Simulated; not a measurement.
**Zr2CCl2 MXene monolayer in a perpendicular field**

Wanted: the out-of-plane response of the Zr2CCl2 MXene monolayer. A positive field points along +c.

Program: an electronic-structure code. Level of theory: plane-wave DFT, PBE-D3(BJ), built-in PAW. Results are calculated unless marked as measured.

## Step 1: The starting structure

The cell holds 5 atoms: 2 Cl, 2 Zr and 1 C. Cell: a = 3.289 Å, b = 3.289 Å, c = 43.233 Å, α = 90.0°, β = 90.0°, γ = 120.0°. Vacuum lies along c.

As a file:

```cif
data_structure
_symmetry_space_group_name_H-M 'P 1'
_symmetry_Int_Tables_number 1
_cell_length_a 3.2890
_cell_length_b 3.2890
_cell_length_c 43.2328
_cell_angle_alpha 90.000
_cell_angle_beta 90.000
_cell_angle_gamma 120.000
_cell_volume 405.02
loop_
_atom_site_label
_atom_site_type_symbol
_atom_site_fract_x
_atom_site_fract_y
_atom_site_fract_z
_atom_site_occupancy
Cl1 Cl 0.33333 0.66667 0.42907 1
Zr2 Zr 0.66667 0.33333 0.46998 1
C3 C 0.00000 0.00000 0.50000 1
Zr4 Zr 0.33333 0.66667 0.53002 1
Cl5 Cl 0.66667 0.33333 0.57093 1
```

## Step 2: Relaxing the slab

The starting cell is a guess, so the in-plane lattice and the atoms are relaxed first, with the slab cut off from its images along the normal.

Input file input.yaml:

```yaml
crystal:
  lattice:
    - [3.289, 0.0, 0.0]
    - [-1.6445, 2.848357553, 0.0]
    - [0.0, 0.0, 43.2328385146]
  atoms:
    - { symbol: Cl, position: [0.3333333333, 0.6666666667, 0.4290719887] }
    - { symbol: Zr, position: [0.6666666667, 0.3333333333, 0.4699822677] }
    - { symbol: C, position: [0.0, 0.0, 0.5] }
    - { symbol: Zr, position: [0.3333333333, 0.6666666667, 0.5300177323] }
    - { symbol: Cl, position: [0.6666666667, 0.3333333333, 0.5709280113] }
  periodic: [true, true, false]
kpoints:
  mp_grid: { grid: [12, 12, 1] }
hamiltonian:
  xc: pbe
  dispersion: d3bj
scf:
  occupations: { method: fermi_dirac, width: 0.05 }
  convergence: { dr2_threshold: 1.0e-09 }
relax:
  f_tol: 0.004
  max_steps: 90
  cell: {}
output:
  write_potential: true
  write_density: true
  volumetric_format: npy
```

Launch:

```sh
dft run input.yaml --threads 2 --pin off --max-ram 3072MiB --backend cpu --events-out ev --progress --plain --runs-dir out
```

Numbers of over 12 decimals in the logs are rounded to 6 here.

The log of the run:

```text
Warning: relax.cell: scf.convergence.dr2_threshold = 1e-9 eV is looser than the 1.92109318284e-10 eV advised for a relaxation that steers and ends on the stress (1e-10 eV for each atom of the cell: 5, times the square of relax.cell.stress_2d_tol = 0.05 N/m over 16.1 Å (the atoms' height at the walk's start and 5 Å past either face), 3.099e-2 GPa, over a crystal's default 0.05). What an SCF threshold leaves in a stress goes as its square root, and in the free energy as the threshold itself, and one threshold admits the most on a small cell: [figures from the program's tests cut] Set scf.convergence.dr2_threshold to 1.92109318284e-10 eV or tighter. [rest of the remark cut]
Engine: dft, aarch64-unknown-linux-gnu
Pseudopotentials: kind: paw
Pseudopotential: Cl, paw, valence charge 7, recommended cutoff 420 eV (normal), Cl.paw
Pseudopotential: Zr, paw, valence charge 12, recommended cutoff 420 eV (normal), Zr.paw
Pseudopotential: C, paw, valence charge 4, recommended cutoff 420 eV (normal), C.paw
Functional definition: PBE
  parameter kappa = 0.804
  parameter beta = 0.066725
  exchange = pbe_x(kappa = kappa, mu = beta*pi^2/3)
  correlation = pbe_c(beta = beta)
Crystal: 5 atoms, lattice volume = 405.016 Å³
Basis set: ecut = 420 eV, 8101 PW (Γ), exchange–correlation on 48×48×600 points (8 copies of the dense FFT grid, shifted against one another)
Bands: 26, of which v1, the nominal top of the filled ones, is band 21 counted from 1 (20 counted from 0)
Symmetry: 12 space group operations
Space group: P-3m1 (ITA 164), of the structure as read, at distance tolerance 7.4e-5 Å
k-points: 19 of 144
Non-local potential: Cl, projectors of the file, l = 0: 2, l = 1: 2, l = 2: 2
Non-local potential: Zr, projectors of the file, l = 0: 3, l = 1: 2, l = 2: 2, l = 3: 2
Non-local potential: C, projectors of the file, l = 0: 2, l = 1: 2, l = 2: 1
PAW form: soft (Blöchl's): semilocal exchange-correlation on the pseudo side does not see the compensation charge
PAW one-centre angular grid: Cl, 110 points (default); XC on 64 Gauss nodes
PAW one-centre angular grid: Zr, 590 points (default); XC on 64 Gauss nodes
PAW one-centre angular grid: C, 110 points (default); XC on 64 Gauss nodes
Initial density: superposition of atomic densities (neutral atoms: chi_scale 0, normalization atom), corrected by the library's trained network
Initial wavefunctions: pseudopotential atomic-orbital guess
Functional: x = pbe(κ = 0.804, μ = 0.219515), c = pbe(β = 0.066725)
SCF iter   1: F=—  HF=-10786.359208 eV  |F-HF|=—  |Δ(HF+E_count)|=         —  Δρ=2.23e-3  dr2=1.43e-1  ethr=1.77e-3  ⟨swp⟩=13.0  Hψ=3677  notcnv=0
preconditioner: auto → LDOS  [insulator: Δε(μ)=0.131 eV  Ē_g=9.122 eV  σ=0.050 eV  W_gap=0.53  n_scr=24 (ndim 8)  ℏωp=9.4 eV  f_vac=0.774  D(μ)=1.62/eV (n_scr^D=10)  ε∞_Penn≈2.1  β→1.0]
SCF iter   2: F=—  HF=-10786.343760 eV  |F-HF|=—  |Δ(HF+E_count)|=   1.54e-2  Δρ=2.08e-3  dr2=3.92e-2  ethr=3.41e-4  ⟨swp⟩=4.2  Hψ=1194  notcnv=0  defer=5
SCF iter   3: F=—  HF=-10786.335355 eV  |F-HF|=—  |Δ(HF+E_count)|=   8.40e-3  Δρ=4.87e-4  dr2=1.98e-3  ethr=9.33e-5  ⟨swp⟩=2.9  Hψ=975  notcnv=0  defer=5
SCF iter   4: F=—  HF=-10786.335045 eV  |F-HF|=—  |Δ(HF+E_count)|=   3.11e-4  Δρ=1.23e-4  dr2=9.10e-5  ethr=4.70e-6  ⟨swp⟩=3.5  Hψ=1088  notcnv=0  defer=5
SCF iter   5: F=—  HF=-10786.335052 eV  |F-HF|=—  |Δ(HF+E_count)|=   7.68e-6  Δρ=4.63e-5  dr2=7.33e-6  ethr=2.17e-7  ⟨swp⟩=3.6  Hψ=1151  notcnv=0  defer=5
SCF iter   6: F=—  HF=-10786.335055 eV  |F-HF|=—  |Δ(HF+E_count)|=   2.68e-6  Δρ=1.20e-5  dr2=4.64e-7  ethr=1.74e-8  ⟨swp⟩=2.7  Hψ=881  notcnv=0  defer=5
SCF iter   7: F=—  HF=-10786.334848 eV  |F-HF|=—  |Δ(HF+E_count)|=   2.07e-4  Δρ=3.72e-6  dr2=3.65e-8  ethr=1.11e-9  ⟨swp⟩=3.9  Hψ=1255  notcnv=0  defer=5
SCF iter   8: F=—  HF=-10786.334848 eV  |F-HF|=—  |Δ(HF+E_count)|=   1.23e-7  Δρ=8.55e-7  dr2=1.59e-9  ethr=8.69e-11  ⟨swp⟩=3.4  Hψ=1068  notcnv=0  defer=5
SCF iter   9: F=-10786.334848 eV  HF=-10786.334848 eV  |F-HF|=3.22e-9  |Δ(HF+E_count)|=   1.00e-8  Δρ=2.05e-7  dr2=1.52e-10  ethr=2.38e-12  ⟨swp⟩=12.3  Hψ=4239  notcnv=0
SCF 1 converged in 9 iterations: F = -10786.334848 eV  dr2 = 1.52e-10
  greatest PAW one-centre occupation: 0.996 electrons in one spin orbital (limit 2), on the Zr atom at site 3 (counted from 0), in its partial waves of l = 0
relax step   1: F+E_penalty+E_count = -10786.33484841 eV  Δ(F+E_penalty+E_count) = +0.000e0 eV  max|allowed force component| = 1.581e0 eV/Å  Δτ_max = 0.0000 Å  P = +6.773 N/m  Ω = 405.016 Å³  fix = [c, alpha, beta]  reactions: c +0.000 N/m  (9 SCF iters, accepted)
Crystal: 5 atoms, lattice volume = 438.169 Å³
Basis set: ecut = 420 eV, 8569 PW (Γ), exchange–correlation on 48×48×600 points (8 copies of the dense FFT grid, shifted against one another)
Initial density: handed on by an earlier stage of this run
Initial wavefunctions: those handed on with the density
iter 1 solved again at ethr=3.93e-4 eV; its pass at ethr=3.10e-3 eV (dr2=1.65e-1 eV) is discarded
SCF iter   1: F=—  HF=-10786.422812 eV  |F-HF|=—  |Δ(HF+E_count)|=         —  Δρ=6.03e-3  dr2=1.68e-1  ethr=3.93e-4  ⟨swp⟩=2.5  Hψ=4442  notcnv=0
preconditioner: auto → LDOS  [insulator: Δε(μ)=0.145 eV  Ē_g=9.001 eV  σ=0.050 eV  W_gap=0.62  n_scr=24 (ndim 8)  ℏωp=9.0 eV  f_vac=0.786  D(μ)=0.51/eV (n_scr^D=6)  ε∞_Penn≈2.0  β→1.0]
SCF iter   2: F=—  HF=-10786.496366 eV  |F-HF|=—  |Δ(HF+E_count)|=   7.36e-2  Δρ=5.61e-3  dr2=4.36e-1  ethr=3.93e-4  ⟨swp⟩=5.1  Hψ=1287  notcnv=0  recentre
SCF iter   3: F=—  HF=-10786.395832 eV  |F-HF|=—  |Δ(HF+E_count)|=   1.01e-1  Δρ=2.09e-3  dr2=2.85e-2  ethr=3.93e-4  ⟨swp⟩=4.1  Hψ=1245  notcnv=0  defer=5
SCF iter   4: F=—  HF=-10786.391355 eV  |F-HF|=—  |Δ(HF+E_count)|=   4.48e-3  Δρ=3.24e-4  dr2=6.82e-4  ethr=6.80e-5  ⟨swp⟩=2.6  Hψ=874  notcnv=0  defer=5
SCF iter   5: F=—  HF=-10786.391295 eV  |F-HF|=—  |Δ(HF+E_count)|=   5.96e-5  Δρ=1.59e-4  dr2=1.68e-4  ethr=1.62e-6  ⟨swp⟩=3.7  Hψ=1191  notcnv=0  defer=5
SCF iter   6: F=—  HF=-10786.391291 eV  |F-HF|=—  |Δ(HF+E_count)|=   4.98e-6  Δρ=5.71e-5  dr2=1.14e-5  ethr=4.01e-7  ⟨swp⟩=2.9  Hψ=836  notcnv=0  defer=5
SCF iter   7: F=—  HF=-10786.391280 eV  |F-HF|=—  |Δ(HF+E_count)|=   1.04e-5  Δρ=1.59e-5  dr2=6.80e-7  ethr=2.71e-8  ⟨swp⟩=3.6  Hψ=1186  notcnv=0  defer=5
SCF iter   8: F=—  HF=-10786.391079 eV  |F-HF|=—  |Δ(HF+E_count)|=   2.01e-4  Δρ=4.98e-6  dr2=7.33e-8  ethr=1.62e-9  ⟨swp⟩=3.4  Hψ=1000  notcnv=0  defer=5
SCF iter   9: F=—  HF=-10786.391079 eV  |F-HF|=—  |Δ(HF+E_count)|=   2.40e-7  Δρ=8.43e-7  dr2=1.57e-9  ethr=1.74e-10  ⟨swp⟩=3.2  Hψ=1043  notcnv=0  defer=5
[...]
SCF iter   3: F=—  HF=-10786.590812 eV  |F-HF|=—  |Δ(HF+E_count)|=   1.49e-2  Δρ=7.98e-4  dr2=3.68e-3  ethr=1.24e-4  ⟨swp⟩=3.1  Hψ=1117  notcnv=0  defer=5
SCF iter   4: F=—  HF=-10786.590211 eV  |F-HF|=—  |Δ(HF+E_count)|=   6.01e-4  Δρ=1.34e-4  dr2=6.75e-5  ethr=8.77e-6  ⟨swp⟩=2.9  Hψ=909  notcnv=0  defer=5
SCF iter   5: F=—  HF=-10786.590243 eV  |F-HF|=—  |Δ(HF+E_count)|=   3.18e-5  Δρ=4.29e-5  dr2=1.11e-5  ethr=1.61e-7  ⟨swp⟩=3.9  Hψ=1175  notcnv=0  defer=5
SCF iter   6: F=—  HF=-10786.590249 eV  |F-HF|=—  |Δ(HF+E_count)|=   6.84e-6  Δρ=1.34e-5  dr2=7.10e-7  ethr=2.65e-8  ⟨swp⟩=3.3  Hψ=1095  notcnv=0  defer=5
SCF iter   7: F=—  HF=-10786.590042 eV  |F-HF|=—  |Δ(HF+E_count)|=   2.07e-4  Δρ=4.39e-6  dr2=1.56e-7  ethr=1.69e-9  ⟨swp⟩=3.3  Hψ=1042  notcnv=0  defer=5
SCF iter   8: F=—  HF=-10786.590042 eV  |F-HF|=—  |Δ(HF+E_count)|=   1.68e-8  Δρ=1.33e-6  dr2=6.88e-9  ethr=3.73e-10  ⟨swp⟩=3.2  Hψ=1014  notcnv=0  defer=5
SCF iter   9: F=-10786.590042 eV  HF=-10786.590042 eV  |F-HF|=1.23e-8  |Δ(HF+E_count)|=   3.25e-8  Δρ=3.22e-7  dr2=2.36e-10  ethr=2.38e-12  ⟨swp⟩=12.5  Hψ=4431  notcnv=0
SCF 3 converged in 9 iterations: F = -10786.590042 eV  dr2 = 2.36e-10
relax step   3: F+E_penalty+E_count = -10786.59004199 eV  Δ(F+E_penalty+E_count) = -1.990e-1 eV  max|allowed force component| = 1.836e-1 eV/Å  Δτ_max = 0.1102 Å  P = +1.534 N/m  Ω = 427.700 Å³  energy of the carried Pulay correction = -2.096e-3 eV  fix = [c, alpha, beta]  reactions: c +0.000 N/m  (9 SCF iters, accepted)
[...]
relax step   4: F+E_penalty+E_count = -10786.60127052 eV  Δ(F+E_penalty+E_count) = -1.123e-2 eV  max|allowed force component| = 3.545e-2 eV/Å  Δτ_max = 0.0313 Å  P = +0.669 N/m  Ω = 432.947 Å³  energy of the carried Pulay correction = -2.564e-3 eV  fix = [c, alpha, beta]  reactions: c +0.000 N/m  (8 SCF iters, accepted)
[...]
relax step   5: F+E_penalty+E_count = -10786.60214975 eV  Δ(F+E_penalty+E_count) = -8.792e-4 eV  max|allowed force component| = 2.937e-2 eV/Å  Δτ_max = 0.0029 Å  P = +0.130 N/m  Ω = 434.907 Å³  energy of the carried Pulay correction = -2.738e-3 eV  fix = [c, alpha, beta]  reactions: c +0.000 N/m  (8 SCF iters, accepted)
[...]
relax step   6: F+E_penalty+E_count = -10786.60218008 eV  Δ(F+E_penalty+E_count) = -3.033e-5 eV  max|allowed force component| = 1.254e-3 eV/Å  Δτ_max = 0.0010 Å  P = +0.000 N/m  Ω = 435.240 Å³  energy of the carried Pulay correction = -2.767e-3 eV  fix = [c, alpha, beta]  reactions: c +0.000 N/m  (6 SCF iters, accepted)
[...]
relax step   7: F+E_penalty+E_count = -10786.60608030 eV  Δ(F+E_penalty+E_count) = -3.900e-3 eV  max|allowed force component| = 1.110e-3 eV/Å  Δτ_max = 0.0000 Å  P = +0.056 N/m  Ω = 435.240 Å³  fix = [c, alpha, beta]  reactions: c +0.000 N/m  stress off target by 5.64e-2 N/m on what of the cell is left free  SCF on the basis re-selected at this cell (its energy is not comparable with the rows above)  (6 SCF iters)
[...]
relax step   8: F+E_penalty+E_count = -10786.60607137 eV  Δ(F+E_penalty+E_count) = +8.933e-6 eV  max|allowed force component| = 8.608e-5 eV/Å  Δτ_max = 0.0006 Å  P = +0.003 N/m  Ω = 435.463 Å³  energy of the carried Pulay correction = -1.881e-5 eV  fix = [c, alpha, beta]  reactions: c +0.000 N/m  (5 SCF iters, accepted)
iter 1 solved again at ethr=1.11e-7 eV; its pass at ethr=3.10e-3 eV (dr2=4.66e-5 eV) is discarded
SCF iter   1: F=—  HF=-10786.606277 eV  |F-HF|=—  |Δ(HF+E_count)|=         —  Δρ=1.87e-6  dr2=1.38e-9  ethr=1.11e-7  ⟨swp⟩=6.7  Hψ=5958  notcnv=0
eigensolver tolerance schedule: the retry pair's looser diagonalisation over-reported the residual by 33697.59 of it (diagonalisation noise at an unbounded share of the residual, at the tolerance the schedule requests for it); recorded, not acted on — ethr = c·dr2/N_el stays at c = 1.0e-1
SCF iter   2: F=—  HF=-10786.606088 eV  |F-HF|=—  |Δ(HF+E_count)|=   1.88e-4  Δρ=6.58e-7  dr2=2.74e-9  ethr=3.29e-12  ⟨swp⟩=7.1  Hψ=2376  notcnv=0
SCF iter   3: F=-10786.606088 eV  HF=-10786.606088 eV  |F-HF|=3.27e-11  |Δ(HF+E_count)|=   1.01e-9  Δρ=2.35e-7  dr2=1.86e-10  ethr=2.38e-12  ⟨swp⟩=15.1  Hψ=4863  notcnv=0
SCF 9 converged in 3 iterations: F = -10786.606088 eV  dr2 = 1.86e-10
relax step   9: F+E_penalty+E_count = -10786.60608850 eV  Δ(F+E_penalty+E_count) = -1.713e-5 eV  max|allowed force component| = 8.015e-5 eV/Å  Δτ_max = 0.0000 Å  P = +0.003 N/m  Ω = 435.463 Å³  fix = [c, alpha, beta]  reactions: c +0.000 N/m  stress off target by 2.75e-3 N/m on what of the cell is left free  SCF on the basis re-selected at this cell (its energy is not comparable with the rows above)  (3 SCF iters)
basis re-selected at this cell: Δ(F+E_penalty+E_count) = -1.713e-5 eV, ΔP = +0.000 N/m vs the last step (what re-selecting the basis moved, of the pressure what is left beyond the Pulay correction that the steps carried, after the strain that the cell walked since its last selection, with what the two solves' SCF thresholds leave and, on support functions, any second-order correction that the steps lacked; it is no m [...]
SCF converged after 3 iterations
Free energy (F): -10786.606088 eV
Harris-Foulkes:  -10786.606088 eV  (|F-HF|=3.27e-11)
Internal energy: -10786.597093 eV  (E = F + TS)
E sigma→0 (E₀):  -10786.601591 eV
Entropy (-TS):   -0.008996 eV (-1.799 meV/atom)
Fermi energy:    -4.295988 eV
--- Per-component energies (eV) ---
  E_band       = -880.240099
  E_kinetic    = 1082.350195
  E_local      = -136315.369732  (includes V_loc(G=0)·N_el)
  E_nonlocal   = 240.985216
  E_hartree    = 67480.902297
  E_xc         = -589.397348
  E_vxc        = -690.603000  (∫ρ·V_xc dr)
  E_paw        = -7324.609874  (= ΣΔE_a)
  E_vpaw       = -159.405790  (= ΣTr[D̂ρ^β])
  E_aug_tail   = 0.000236  (compensation charges beyond the density's cutoff)
  E_ewald      = 64639.976721
  E_disp       = -1.434804  (pairwise vdW)
  E_smearing   = -0.008996  (= −TS)
  E_closure    = 0.000000  (closes the sum)
  Σ components = -10786.606088   (vs F -10786.606088, Δ=0.00e0)
--- Forces (eV/Å), atoms counted from 1 ---
  atom   1  Cl     0.00000000     0.00000000     0.00008015
  atom   2  Zr     0.00000000    -0.00000000    -0.00000795
  atom   3  C      0.00000000     0.00000000     0.00000000
  atom   4  Zr     0.00000000     0.00000000     0.00000795
  atom   5  Cl     0.00000000    -0.00000000    -0.00008015
  max |Σ_I F_I| component: 1.85e-17 eV/Å
--- 2D stress c σ (N/m, compression-positive) ---
        0.002745       0.000000      -0.000000
        0.000000       0.002745      -0.000000
       -0.000000      -0.000000       0.000000
  P = ½ c Tr σ = 0.0027 N/m
--- Band table (eV; the first three rows and the last of 19) ---
  k-point 0: bands = [... 17 lower, -7.9462, -6.9598, -6.9598, -4.2580, -4.2580, -3.7796, -2.0631, -2.0631, ... 1 higher]
  k-point 1: bands = [... 17 lower, -7.8625, -7.2295, -7.0339, -4.4589, -4.1086, -3.7166, -2.2984, -2.0452, ... 1 higher]
  k-point 2: bands = [... 17 lower, -7.8081, -7.6159, -7.1610, -4.9698, -3.7050, -3.5277, -2.4494, -1.9468, ... 1 higher]
  k-point 18: bands = [... 17 lower, -7.9673, -7.9673, -7.2534, -3.7342, -3.3145, -3.3145, -1.6428, -1.1674, ... 1 higher]
  the weakly bound empty levels are not read free of the cell's end (no_gap_told)
--- Relaxed structure (7 steps of the walk, 7 accepted, 2 SCFs on fresh bases) ---
  F+E_penalty+E_count = -10786.60608850 eV   max|allowed force component| = 8.015e-5 eV/Å   (the final SCF, on the basis selected at the relaxed cell)
  cell:  # Å, volume = 435.4631 Å³
    - [3.410386, 0.0, 0]
    - [-1.705193, 2.953481, 0]
    - [0, 0, 43.2328385146]
  atoms:
    - { symbol: Cl, position: [0.333333, 0.666667, 0.430909] }
    - { symbol: Zr, position: [0.666667, 0.333333, 0.472327] }
    - { symbol: C, position: [0, 0, 0.5] }
    - { symbol: Zr, position: [0.333333, 0.666667, 0.527673] }
    - { symbol: Cl, position: [0.666667, 0.333333, 0.569091] }
```

The job ended after 83 s (2 threads of Arm Neoverse V1, shared host; peak memory 0.72 GiB; 2.7 min of CPU time).

Relaxation path:

| step | energy less that of the first step (eV) | largest force component (eV/Å) | volume (Å³) |
| --- | --- | --- | --- |
| 1 | 0.0000 | 1.5814 | 405.02 |
| 2 | -0.0562 | 2.5928 | 438.17 |
| 3 | -0.2552 | 0.1836 | 427.70 |
| 4 | -0.2664 | 0.0354 | 432.95 |
| 5 | -0.2673 | 0.0294 | 434.91 |
| 6 | -0.2673 | 0.0013 | 435.24 |
| 7* | -0.2712 | 0.0011 | 435.24 |
| 8 | -0.2712 | 0.0001 | 435.46 |
| 9* | -0.2712 | 0.0001 | 435.46 |

Relaxation steps marked * repeat the geometry before them on a plane-wave basis chosen anew for their cell, so energy and pressure can jump there.

Forces are held to the 12 operations that the run works with; a distortion that breaks them can't arise in this run.

| cell as run | before | after | change |
| --- | --- | --- | --- |
| a (Å) | 3.289 | 3.410 | +3.7 % |
| b (Å) | 3.289 | 3.410 | +3.7 % |

The atoms that moved most (Å, along periodic axes as changes of fractional coordinates times the final cell, across vacuum about the mean position):

| atom | dx | dy | dz | length |
| --- | --- | --- | --- | --- |
| Zr2 | 0.000 | 0.000 | 0.101 | 0.101 |
| Zr4 | 0.000 | 0.000 | -0.101 | 0.101 |
| Cl1 | 0.000 | 0.000 | 0.079 | 0.079 |
| Cl5 | 0.000 | 0.000 | -0.079 | 0.079 |

Final coordinates:

```cif
data_structure
_symmetry_space_group_name_H-M 'P 1'
_symmetry_Int_Tables_number 1
_cell_length_a 3.4104
_cell_length_b 3.4104
_cell_length_c 43.2328
_cell_angle_alpha 90.000
_cell_angle_beta 90.000
_cell_angle_gamma 120.000
_cell_volume 435.46
loop_
_atom_site_label
_atom_site_type_symbol
_atom_site_fract_x
_atom_site_fract_y
_atom_site_fract_z
_atom_site_occupancy
Cl1 Cl 0.33333 0.66667 0.43091 1
Zr2 Zr 0.66667 0.33333 0.47233 1
C3 C 0.00000 0.00000 0.50000 1
Zr4 Zr 0.33333 0.66667 0.52767 1
Cl5 Cl 0.66667 0.33333 0.56909 1
```

This step gave:

```yaml
energy_at_zero_smearing: -10786.6016 eV
```

The lattice constant a goes from 3.289 to 3.410 Å.

(Part 1 of 2 ends here.)

[Logs are printed without paths, hosts, clocks, repeated set-up lines and the standing remarks that a program may print on its own settings, such as how far it seeks lower states.]

[Hosts, paths, dates, database ids (printed as entryN), source tags and the programs' standing remarks are cut or masked in the printed files.]

[Maps of the electrostatic potential energy from the program leave out the sawtooth potential of an applied field or a dipole correction, so their vacuum need not be flat; planar profiles and work functions include it.]
